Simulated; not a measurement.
# GaP/AlP: band offsets and transmission through a thin layer, part 5 of 6

Aim: the band alignment of GaP/AlP and what a thin layer of the second crystal passes. The lead is GaP zinc blende(001) and the layer set into it AlP zinc blende(001), on a common net of side 3.896 Å (+0.0 % and +0.0 % against typed lattice constants near PBE's). Layer spacings come from each crystal relaxed along the normal on that net, and the joins take bond lengths estimated from both crystals. The first steps treat the bulk crystals alone.

PBE DFT, plane waves, PAW files (the session's first sound run).

So far. Step 12 (T(E) of the stack, stack GaP 14 / AlP 14, barrier …): At the listed wavevectors the lead's channels close after +0.06 eV and open again at +1.74 eV (grid energies). At +1.94 eV, 0.2 eV over the upper of these grid energies, the mean transmission is 0.70, and at -0.14 eV it is 0.074. In the worse lead the potential repeats within 0.7 meV, which the program lets pass.

**14. Side by side**

Times are for 8 threads of Arm Neoverse V2, shared host. The series side by side:

```
no.  barrier thickness (Å)  potential step in the lower lead (meV)   time  memory (GiB)
  1                   2.74                                     0.4  9.7 s           1.4
  2                    5.5                                     0.6   14 s           1.7
  3                   8.25                                     0.6   14 s           1.8
  4                     11                                     0.7   19 s           2.2
  5                  13.75                                     0.6   19 s           2.3
  6                   16.5                                     0.7   26 s           2.7
  7                  19.26                                     0.7   24 s           2.9
  8                  22.01                                     0.7   34 s           3.4
```

The runs together. Table of transmission, mean over the listed wavevectors by energy, zero at the highest filled level on the SCF mesh:

```
energy (eV)   2.74    5.5     11   13.75   19.26   22.01
    -1.5000   2.82   2.84   2.97    2.86    2.89    2.92
    -1.2600   2.81   2.76   2.84    2.97    2.74    2.90
    -1.0200   2.80   2.64   2.78    2.79    2.84    2.62
    -0.7800   2.78   2.47   2.67    2.69    2.73    2.90
    -0.4800   2.71   2.17   1.51    1.45    1.82    2.21
    -0.2400   2.57   1.77  0.656   0.391   0.142  0.0869
     0.0000   1.71  0.909  0.224   0.109  0.0263  0.0130
     0.2400      0      0      0       0       0       0
     0.4800      0      0      0       0       0       0
     0.7200      0      0      0       0       0       0
     1.0200      0      0      0       0       0       0
     1.2600      0      0      0       0       0       0
     1.5000      0      0      0       0       0       0
     1.7400   1.27  0.586  0.146  0.0141   0.747  1.9e-5
     1.9800   2.09   1.84   1.05    1.19   0.964   0.996
     2.2200   2.30   2.08   1.63    1.68    1.97    1.81
     2.4000   2.36   2.12   1.93    1.89    1.68    1.77
     2.5200   2.38   2.11   1.99    1.87    1.72    2.02
     2.5800   2.38   2.09   1.99    1.87    1.79    1.93
     2.7600   2.30   1.99   1.88    1.86    2.02    1.60
     3.0000  0.868  0.779  0.902   0.950   0.999   0.999
     3.2400  0.986  0.886  0.694   0.739   0.998   0.997
     3.4800  1.000  0.999  1.000   1.000   0.996   0.999
```

**15. Aligning the bands**

This step: Band offsets by the line-up of averaged potentials, PBE DFT, plane waves, PAW files.

The middles of both crystals in the thickest stack are taken as bulk-like. The averaged potential there ties each bulk run's band edges to one scale.

Contents of align.yaml:

```yaml
offset:
  left: { bulk: { run: GaP.run }, window: [6.193, 11.693], period: 2.7502 }
  right: { bulk: { run: AlP.run }, window: [26.825, 32.329], period: 2.7521 }
  interface: { run: b16.run, axis: 3 }
```

The run is started by

```
dft align-bands align.yaml -- --threads 8 --pin off
```

Numbers of over 12 decimals in the logs are rounded to 6 here.

The program printed:

```text
valence offset -0.486 eV, conduction offset -0.430 eV (right less left)
  left: levels by pbe on the potential of pbe; from 6.19 to 11.69 Å its average varies by 0.0006 eV and climbs by +0.0004; the bulk's density to 0.00 %
  right: levels by pbe on the potential of pbe; from 26.82 to 32.33 Å its average varies by 0.0001 eV and climbs by -0.0000; the bulk's density to 0.00 %
  line-up +0.2100 eV
```

The job ended after 0.07 s (8 threads of Arm Neoverse V2, shared host).

This step gave:

```
valence-band offset                            : -0.4865 eV
conduction-band offset                         : -0.4303 eV
line-up of the mean potentials                 : 0.2100 eV
climb of the potential across the left window  : 4.39e-4 eV
climb of the potential across the right window : -2.66e-5 eV
```

The valence offset is -0.49 eV. Inside the windows the averaged potential varies by 6.0e-4 eV at most, within the program's limit of 0.03 eV. By hand: the valence edge lies +3.365 eV from the mean potential in the first crystal and +2.669 eV in the second, and the means differ by +0.210 eV across the join, so the offset is (+2.669) − (+3.365) + (+0.210) = -0.486 eV.

**16. The alignment as a diagram**

This step: Band alignment, PBE DFT, plane waves, PAW files.

No new run: the edges on one scale.

Band alignment, in eV, zero at the valence edge of the left side:

```
           conduction bottom  valence top
GaP (PBE)               1.57         0.00
AlP (PBE)               1.14        -0.49
```

**17. Relaxing the interfaces**

This step: PBE DFT, plane waves, PAW files.

The stack is relaxed at a fixed cell, since the spacings at the joins were only estimated. The total length stays as laid. The atoms in the middle of the lead are held.

Contents of input.yaml:

```yaml
crystal:
  lattice:
    - [3.8961583643, 0.0, 0.0]
    - [0.0, 3.8961583643, 0.0]
    - [1.9480791822, 1.9480791822, 41.2686294818]
  atoms:
    - { symbol: P, position: [0.5, 0.0, 0.0] }
    - { symbol: Ga, position: [0.4833393485, 0.4833393485, 0.0333213031] }
    - { symbol: P, position: [-0.0333213031, 0.4666786969, 0.0666426062] }
    - { symbol: Ga, position: [-0.0499819546, -0.0499819546, 0.0999639093] }
    - { symbol: P, position: [0.4333573938, -0.0666426062, 0.1332852124] }
    - { symbol: Ga, position: [0.4166967423, 0.4166967423, 0.1666065155] }
    - { symbol: P, position: [-0.0999639093, 0.4000360907, 0.1999278186] }
    - { symbol: Ga, position: [-0.1166245608, -0.1166245608, 0.2332491216] }
    - { symbol: P, position: [0.3667147876, -0.1332852124, 0.2665704247] }
    - { symbol: Ga, position: [0.3500541361, 0.3500541361, 0.2998917278] }
    - { symbol: P, position: [-0.1666065155, 0.3333934845, 0.3332130309] }
    - { symbol: Ga, position: [-0.183267167, -0.183267167, 0.366534334] }
    - { symbol: P, position: [0.3000721814, -0.1999278186, 0.3998556371] }
    - { symbol: Ga, position: [0.2834115299, 0.2834115299, 0.4331769402] }
    - { symbol: P, position: [-0.2333595783, 0.2666404217, 0.4667191566] }
    - { symbol: Al, position: [-0.2500315357, -0.2500315357, 0.5000630714] }
    - { symbol: P, position: [0.2332965069, -0.2667034931, 0.5334069862] }
    - { symbol: Al, position: [0.2166245495, 0.2166245495, 0.5667509011] }
    - { symbol: P, position: [-0.300047408, 0.199952592, 0.6000948159] }
    - { symbol: Al, position: [-0.3167193654, -0.3167193654, 0.6334387307] }
    - { symbol: P, position: [0.1666086772, -0.3333913228, 0.6667826456] }
    - { symbol: Al, position: [0.1499367198, 0.1499367198, 0.7001265604] }
    - { symbol: P, position: [-0.3667352376, 0.1332647624, 0.7334704753] }
    - { symbol: Al, position: [-0.383407195, -0.383407195, 0.7668143901] }
    - { symbol: P, position: [0.0999208475, -0.4000791525, 0.8001583049] }
    - { symbol: Al, position: [0.0832488901, 0.0832488901, 0.8335022198] }
    - { symbol: P, position: [-0.4334230673, 0.0665769327, 0.8668461346] }
    - { symbol: Al, position: [-0.4500950247, -0.4500950247, 0.9001900494] }
    - { symbol: P, position: [0.0332330179, -0.4667669821, 0.9335339643] }
    - { symbol: Al, position: [0.0165610604, 0.0165610604, 0.9668778791] }
kpoints:
  mp_grid: { grid: [6, 6, 1] }
scf:
  occupations: { method: fixed }
  max_iter: 120
hamiltonian:
  xc: pbe
output:
  eigenvalues: false
  forces: true
relax:
  f_tol: 0.03
  max_steps: 40
  constraints: [{ sites: [2, 3, 4, 5, 6, 7, 8, 9, 10, 11] }]
```

The run is started by

```
dft run input.yaml --threads 8 --pin off --max-ram 20480MiB --backend cpu --events-out ev --progress --plain --runs-dir out
```

The program printed:

```text
[...]
settings of this run that can trade accuracy for cost: output.eigenvalues: false. Do not mix this run's numbers with those of runs without the same settings; the input reference describes each key
[...]
Crystal: 30 atoms, lattice volume = 626.460 Å³
Basis set: ecut = 420 eV, 12357 PW (Γ), exchange–correlation on 54×54×576 points (8 copies of the dense FFT grid, shifted against one another)
Bands: 125, of which v1, the nominal top of the filled ones, is band 95 counted from 1 (94 counted from 0)
Symmetry: 1 space group operations
k-points: 20 of 36 (time reversal used)
[...]
SCF iter   1: F=—  HF=-42132.406269 eV  |F-HF|=—  |Δ(HF+E_count)|=         —  Δρ=1.35e-3  dr2=2.19e-2  ethr=1.77e-3  ⟨swp⟩=6.5  Hψ=8707  notcnv=0  defer=537
[...]
SCF iter   6: F=-42132.401401 eV  HF=-42132.401401 eV  |F-HF|=1.10e-8  |Δ(HF+E_count)|=   5.22e-6  Δρ=1.68e-5  dr2=2.44e-6  ethr=1.18e-8  ⟨swp⟩=4.5  Hψ=7019  notcnv=0
SCF 1 converged in 6 iterations: F = -42132.401401 eV  dr2 = 2.44e-6
[...]
relax step   1: F+E_penalty+E_count = -42132.40140142 eV  Δ(F+E_penalty+E_count) = +0.000e0 eV  max|allowed force component| = 4.366e-2 eV/Å  Δτ_max = 0.0000 Å  (6 SCF iters, dr2 threshold 2.25e-5 eV, accepted)
[...]
SCF iter   6: F=-42132.401779 eV  HF=-42132.401779 eV  |F-HF|=3.00e-8  |Δ(HF+E_count)|=   4.81e-9  Δρ=1.33e-6  dr2=5.01e-8  ethr=5.26e-11  ⟨swp⟩=3.4  Hψ=8401  notcnv=0
SCF 2 converged in 6 iterations: F = -42132.401779 eV  dr2 = 5.01e-8
relax step   2: F+E_penalty+E_count = -42132.40177947 eV  Δ(F+E_penalty+E_count) = -3.781e-4 eV  max|allowed force component| = 4.264e-3 eV/Å  Δτ_max = 0.0083 Å  (6 SCF iters, accepted)
SCF converged after 6 iterations
Free energy (F): -42132.401779 eV
[...]
Internal energy: -42132.401779 eV  (E = F + TS)
E sigma→0 (E₀):  -42132.401779 eV
Fermi energy:    5.827337 eV
[...]
--- Forces (eV/Å), atoms counted from 1 ---
  atom   1  P     -0.00000013    -0.00000203    -0.00426382
  atom   2  Ga    -0.00000022     0.00000155     0.00366801
  atom   3  P     -0.00000156    -0.00000232     0.00440399
  atom   4  Ga    -0.00000040     0.00000090    -0.00179001
  atom   5  P      0.00000116    -0.00000215    -0.00077287
  atom   6  Ga    -0.00000064     0.00000057     0.00027243
  atom   7  P      0.00000026    -0.00000049    -0.00010335
  atom   8  Ga     0.00000010     0.00000057    -0.00001262
  atom   9  P     -0.00000007     0.00000026     0.00014464
  atom  10  Ga    -0.00000105     0.00000008    -0.00032352
  atom  11  P      0.00000203    -0.00000153     0.00105008
  atom  12  Ga    -0.00000037     0.00000047     0.00443553
  atom  13  P      0.00000051     0.00000056    -0.00204245
  atom  14  Ga     0.00000000    -0.00000000    -0.00192741
  atom  15  P      0.00000008     0.00000053     0.00319165
  atom  16  Al    -0.00000363     0.00000031    -0.00132615
  atom  17  P      0.00000528    -0.00000314     0.00042136
  atom  18  Al    -0.00000147     0.00000213    -0.00059857
  atom  19  P     -0.00000029     0.00000030    -0.00058242
  atom  20  Al    -0.00000294     0.00000086    -0.00080669
  atom  21  P      0.00000188    -0.00000232    -0.00075695
  atom  22  Al    -0.00000234     0.00000221    -0.00072329
  atom  23  P      0.00000326    -0.00000226    -0.00062004
  atom  24  Al    -0.00000030     0.00000267    -0.00080022
  atom  25  P      0.00000001    -0.00000112    -0.00051701
  atom  26  Al    -0.00000237     0.00000110    -0.00072405
  atom  27  P      0.00000265    -0.00000206    -0.00065862
  atom  28  Al    -0.00000232     0.00000240    -0.00150086
  atom  29  P      0.00000227    -0.00000102     0.00068740
  atom  30  Al    -0.00000112     0.00000140     0.00249938
  max |Σ_I F_I| component: 7.65e-5 eV/Å
--- Relaxed structure (2 steps of the walk, 2 accepted, 0 SCFs on fresh bases) ---
  F+E_penalty+E_count = -42132.40177947 eV   max|allowed force component| = 4.264e-3 eV/Å
  atoms:
    - { symbol: P, position: [0.500068, 6.789182876175096e-5, -0.000136408] }
    - { symbol: Ga, position: [0.483340, 0.483339, 0.033321] }
    - { symbol: P, position: [-0.0333213031, 0.466679, 0.0666426062] }
    - { symbol: Ga, position: [-0.049982, -0.049982, 0.0999639093] }
    - { symbol: P, position: [0.433357, -0.066643, 0.133285] }
    - { symbol: Ga, position: [0.41669674225, 0.41669674225, 0.166607] }
    - { symbol: P, position: [-0.0999639093, 0.400036, 0.199928] }
    - { symbol: Ga, position: [-0.116625, -0.116625, 0.233249] }
    - { symbol: P, position: [0.366715, -0.133285, 0.266570] }
    - { symbol: Ga, position: [0.350054, 0.350054, 0.299892] }
    - { symbol: P, position: [-0.166607, 0.333393, 0.333213] }
    - { symbol: Ga, position: [-0.183267, -0.183267, 0.366534] }
    - { symbol: P, position: [0.300068, -0.199932, 0.399864] }
    - { symbol: Ga, position: [0.283400, 0.283400, 0.433200] }
    - { symbol: P, position: [-0.233339, 0.266661, 0.466678] }
    - { symbol: Al, position: [-0.249940, -0.249941, 0.499881] }
    - { symbol: P, position: [0.233391, -0.266610, 0.533219] }
    - { symbol: Al, position: [0.216713, 0.216712, 0.566574] }
    - { symbol: P, position: [-0.299965, 0.200035, 0.599930] }
    - { symbol: Al, position: [-0.316640, -0.316641, 0.633281] }
    - { symbol: P, position: [0.166685, -0.333316, 0.666631] }
    - { symbol: Al, position: [0.150011, 0.150010, 0.699979] }
    - { symbol: P, position: [-0.366662, 0.133337, 0.733325] }
    - { symbol: Al, position: [-0.383334, -0.383335, 0.766669] }
    - { symbol: P, position: [0.099995, -0.400006, 0.800011] }
    - { symbol: Al, position: [0.083324, 0.083324, 0.833351] }
    - { symbol: P, position: [-0.433344, 0.066655, 0.866689] }
    - { symbol: Al, position: [-0.450014, -0.450014, 0.900027] }
    - { symbol: P, position: [0.033321, -0.466680, 0.933358] }
    - { symbol: Al, position: [0.016661, 0.016661, 0.966677] }
[...]
```

Elapsed: 28 s, on 8 threads; peak memory 3.1 GiB; 3.7 min of CPU time.

Step by step:

```
step  energy less that of the first step (eV)  largest force component (eV/Å)
   1                                   0.0000                          0.0437
   2                                  -0.0004                          0.0043
```

The relaxed structure:

```cif
data_structure
_symmetry_space_group_name_H-M 'P 1'
_symmetry_Int_Tables_number 1
_cell_length_a 3.8962
_cell_length_b 3.8962
_cell_length_c 41.3605
_cell_angle_alpha 87.300
_cell_angle_beta 87.300
_cell_angle_gamma 90.000
_cell_volume 626.46
loop_
_atom_site_label
_atom_site_type_symbol
_atom_site_fract_x
_atom_site_fract_y
_atom_site_fract_z
_atom_site_occupancy
P1 P 0.50007 0.00007 0.99986 1
Ga2 Ga 0.48334 0.48334 0.03332 1
P3 P 0.96668 0.46668 0.06664 1
Ga4 Ga 0.95002 0.95002 0.09996 1
P5 P 0.43336 0.93336 0.13329 1
Ga6 Ga 0.41670 0.41670 0.16661 1
P7 P 0.90004 0.40004 0.19993 1
Ga8 Ga 0.88338 0.88338 0.23325 1
P9 P 0.36671 0.86671 0.26657 1
Ga10 Ga 0.35005 0.35005 0.29989 1
P11 P 0.83339 0.33339 0.33321 1
Ga12 Ga 0.81673 0.81673 0.36653 1
P13 P 0.30007 0.80007 0.39986 1
Ga14 Ga 0.28340 0.28340 0.43320 1
P15 P 0.76666 0.26666 0.46668 1
Al16 Al 0.75006 0.75006 0.49988 1
P17 P 0.23339 0.73339 0.53322 1
Al18 Al 0.21671 0.21671 0.56657 1
P19 P 0.70004 0.20003 0.59993 1
Al20 Al 0.68336 0.68336 0.63328 1
P21 P 0.16668 0.66668 0.66663 1
Al22 Al 0.15001 0.15001 0.69998 1
P23 P 0.63334 0.13334 0.73332 1
Al24 Al 0.61667 0.61667 0.76667 1
P25 P 0.09999 0.59999 0.80001 1
Al26 Al 0.08332 0.08332 0.83335 1
P27 P 0.56666 0.06665 0.86669 1
Al28 Al 0.54999 0.54999 0.90003 1
P29 P 0.03332 0.53332 0.93336 1
Al30 Al 0.01666 0.01666 0.96668 1
```

This step gave:

- free energy: -42132.4018 eV
- Fermi energy: 5.827 eV

The largest force component on a free atom ends at 0.0043 eV/Å.

[end of part 5 of 6]

[Logs are printed without paths, hosts, clocks, repeated set-up lines and the standing remarks that a program may print on its own settings, such as how far it seeks lower states.]

[Hosts, paths, dates, database ids (printed as entryN), source tags and the programs' standing remarks are cut or masked in the printed files.]
